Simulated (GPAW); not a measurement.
# linear Fe chain, spacing 2.458 A: which magnetic order is lowest, part 2 of 2

Wanted: the moments of linear Fe chain, spacing 2.458 A and the energy of each order that was tried.

GPAW 26.7.0; PBE; plane waves with GPAW's PAW setups, scalar-relativistic.

So far. Step 2 (Order 1, typed as ferro +): After 23 cycles the largest moment stands at 3.11 μB. Step 3 (Run 2 (antiferro q=(0,0,1/2) +-)): It lies 247 meV a seeded atom over the first start, and its largest moment is 2.97 μB against 3.11 μB.

## 4. Run 3 (no spin polarisation)

This run holds no moments, which gives a state to set the others against.

nospin.py reads:

```python
import json
import numpy as np
from ase import Atoms
from ase.parallel import paropen, parprint
from gpaw import GPAW

atoms = Atoms(['Fe'],
    cell=[[12.0, 0.0, 0.0],
         [0.0, 12.0, 0.0],
         [0.0, 0.0, 2.458]],
    scaled_positions=[[0.5, 0.5, 0.0]],
    pbc=True)
atoms.calc = GPAW(mode={'name': 'pw', 'ecut': 440.0},
    xc='PBE',
    kpts={'size': (1, 1, 12), 'gamma': True},
    occupations={'name': 'fermi-dirac', 'width': 0.1},
    convergence={'density': 1e-05, 'energy': 1e-05},
    maxiter=200,
    txt='nospin.txt')
e = atoms.get_potential_energy(force_consistent=True)
res = {'free_energy': e, 'energy_sigma0': atoms.get_potential_energy(), 'fermi_energy': atoms.calc.get_fermi_level()}
parprint(f'free energy: {e:.6f} eV')
atoms.calc.write('nospin.gpw')
with paropen('results.json', 'w') as f:
    json.dump(res, f)
```

On the command line:

```sh
$ OMP_NUM_THREADS=1 python3 nospin.py > nospin.log
```

Numbers of over 12 decimals in the logs are rounded to 6 here.

What it wrote:

```text
free energy: -4.209076 eV

--- nospin.txt ---
Input parameters:
  mode=PW(ecut=440.0),
  convergence={'density': 1e-05, 'energy': 1e-05},
  kpts=MonkhorstPack(size=(1, 1, 12), gamma=True),
  maxiter=200,
  occupations=Occupations(name='fermi-dirac', width=0.1),
  xc=XC(name='PBE')

Diagonalizing LCAO Hamiltonian
Converting LCAO to pw mode
        .----------------------------.
       /|                            |
[...]
|------------|---------------|-----------|
|          0 |        -7.202 |     2.000 |
|          1 |        -5.093 |     1.999 |
|          2 |        -4.638 |     1.948 |
|          3 |        -4.638 |     1.948 |
|          4 |        -3.640 |     0.003 |
|          5 |        -3.640 |     0.003 |
|          6 |        -1.892 |     0.000 |
|          7 |        -1.892 |     0.000 |
|          8 |         0.153 |     0.000 |

No gap
No difference between direct/indirect transitions


[key lines of the parts left out:]
Free energy:      -4.209076
Converged in 12 steps
dipole moment: (-0.000059, -0.000059, -5.923485)  # |e|*Ang
Fermi level: -4.275
```

Elapsed: 14 s, on 1 MPI rank of AMD EPYC 7R43, shared host; peak memory 0.2 GiB.

This step gave:

- final state: non-magnetic (no spin polarisation)

It lies 1486 meV a seeded atom over the first start.

## 5. Another try

A slip in the input shows what the program catches and what it lets pass.

run.py reads:

```python
import json
import numpy as np
from ase import Atoms
from ase.parallel import paropen, parprint
from gpaw import GPAW

atoms = Atoms(['Fe'],
    cell=[[12.0, 0.0, 0.0],
         [0.0, 12.0, 0.0],
         [0.0, 0.0, 2.458]],
    scaled_positions=[[0.5, 0.5, 0.0]],
    pbc=True,
    magmoms=[2.8])
atoms.calc = GPAW(mode={'name': 'pw', 'ecut': 440.0},
    xc='PBE',
    kpts={'size': (1, 1, 12), 'gamma': True},
    occupations={'name': 'fermi-dirac', 'width': 0.1},
    convergence={'density': 1e-05, 'energy': 1e-05},
    maxiter=50,
    mixer={'method': 'sum', 'backend': 'pulay', 'beta': 0.002, 'nmaxold': 1, 'weight': 100},
    txt='run.txt')
e = atoms.get_potential_energy(force_consistent=True)
res = {'free_energy': e, 'energy_sigma0': atoms.get_potential_energy(), 'fermi_energy': atoms.calc.get_fermi_level()}
res['moments'] = atoms.get_magnetic_moments().tolist()
res['total'] = atoms.get_magnetic_moment()
parprint('site moments (muB):', np.round(res['moments'], 3))
parprint(f"total moment: {res['total']:.3f} muB")
parprint(f'free energy: {e:.6f} eV')
atoms.calc.write('run.gpw')
with paropen('results.json', 'w') as f:
    json.dump(res, f)
```

On the command line:

```sh
$ OMP_NUM_THREADS=1 python3 run.py > run.log
```

What it wrote:

```text
gpaw.KohnShamConvergenceError

--- run.txt ---
Input parameters:
  mode=PW(ecut=440.0),
  convergence={'density': 1e-05, 'energy': 1e-05},
  kpts=MonkhorstPack(size=(1, 1, 12), gamma=True),
  maxiter=50,
  mixer=Pulay(name='pulay', nmaxold=1, beta=0.002, weight=100, sigma=0.015, g_ss=None),
  occupations=Occupations(name='fermi-dirac', width=0.1),
  xc=XC(name='PBE')

Diagonalizing LCAO Hamiltonian
Converting LCAO to pw mode
        .----------------------------.
       /|                            |
      / |                            |
     /  .----------------------------.
    /  /                            /
   /  /                            /
  /  /                            /
 *  /              Fe            /
 | /                            /
 |/                            /
 *----------------------------*

Atoms  # Å, Bohr magnetons
|   | symbol |        x |        y |        z |    initial magnetic moments |
|---|--------|----------|----------|----------|-----------------------------|
| 0 |     Fe | 6.000000 | 6.000000 | 0.000000 | ( 0.0000,  0.0000,  2.8000) |

Number of symmetries: 16

BZ-sampling:
  Number of BZ points: 12
  Number of IBZ points: 7

  Monkhorst-Pack size: [1, 1, 12]
  Monkhorst-Pack shift: [0.0, 0.0, 0.041667]

Plane wave coefficients: 7448
Cutoff: 440.000000 eV

Spin-components: 2 (collinear spins)
Bands:           9
Projectors:      6
Spin-degeneracy: 1
Datatype:        complex128

Parallelization:
  kpt:    1
  domain: 1
  band:   1

Density:
  Valence electrons: 8.0
  Components: 2
  Grid points: [60 60 12]
  Charge: 0.0  # |e|

Potential:
  Grid points: [60 60 12]

[... setups left out ...]
Reference energy: -34619.454600  # eV

convergence criteria:
- Maximum integral of absolute [dens]ity change: 1e-05 electrons / valence electron
- Maximum [total energy] change in last 3 cyles: 1e-05 eV / valence electron
- Maximum integral of absolute [eigenst]ate change: 4e-08 eV^2 / valence electron
maximum number of iterations: 50

SCF iterations
|iter     |      energy | eigst |  dens |  magmom |
|---------|-------------|-------|-------|---------|
|iter:   1|       0s |   -6.225483 | -0.11 |       |  +2.8049|
|iter:   2|       2s |   -6.218117 | -1.64 | -0.60 |  +2.8056|
|iter:   3|       3s |   -6.205945 | -2.88 | -0.61 |  +2.8063|
|iter:   4|       4s |   -6.193607 | -3.51 | -0.61 |  +2.8070|
|iter:   5|       6s |   -6.181443 | -4.10 | -0.61 |  +2.8077|
|iter:   6|       7s |   -6.169506 | -4.39 | -0.61 |  +2.8084|
[...]
[... 30 iterations left out ...]
[...]
|iter:  47|      65s |   -5.836263 | -4.88 | -0.70 |  +2.8368|
|iter:  48|      67s |   -5.830943 | -4.89 | -0.71 |  +2.8375|
|iter:  49|      68s |   -5.825722 | -4.89 | -0.71 |  +2.8381|
|iter:  50|      69s |   -5.820599 | -4.90 | -0.71 |  +2.8388|
```

Wall time 75 s (1 MPI rank); peak memory 0.23 GiB.

The run stopped without converging, so none of its numbers is a property of the system.

The fault put into the input: mixing far too weak.

Each cycle moves so little that the limit comes first; a larger step or a mixer with history is the cure.

## 6. Energies of the orders

These are free energies at a smearing of 0.1 eV, so its entropy term is in the differences. They are divided by the number of seeded atoms, so that cells of unlike size compare. Wavevectors q in the names are fractions of the reciprocal vectors of the first run's cell.

Orders:

```csv
start,final state,typed order kept,energy over the lowest (meV a seeded atom),largest site moment (μB),net moment (μB a primitive cell),mesh matched,CPU time (s)
ferro +,ferromagnetic,yes,0,3.112,3.498,yes,35.7
"antiferro q=(0,0,1/2) +-",antiferromagnetic,yes,246.7,2.973,5.89e-5,yes,82.36
no spin polarisation,non-magnetic,-,1486,0,0,yes,13.39
```

## 7. Summary of results

| Quantity | Value |
| --- | --- |
| lowest state found | ferromagnetic (typed ferro +) |
| largest site moment | 3.11 μB |
| next state | antiferromagnetic, 247 meV a seeded atom higher |
| energy gained by spin polarisation | 1486 meV a seeded atom |

The lowest state found is ferromagnetic, reached from the start ferro +, with moments up to 3.11 μB. The next state costs 247 meV a seeded atom. This is the lowest of 3 finished starts, no proof of the ground state.

[Logs and program files are shortened in this print: banners, set-up blocks, solver, clock and traceback lines can be left out without a mark of their own.]

[Logs are printed without paths, hosts, clocks, repeated set-up lines and the standing remarks that a program may print on its own settings, such as how far it seeks lower states.]

[Hosts, paths, dates, database ids (printed as entryN), source tags and the programs' standing remarks are cut or masked in the printed files.]

[Where a cell is said to come from a database of computed structures, the database is the Materials Project.]
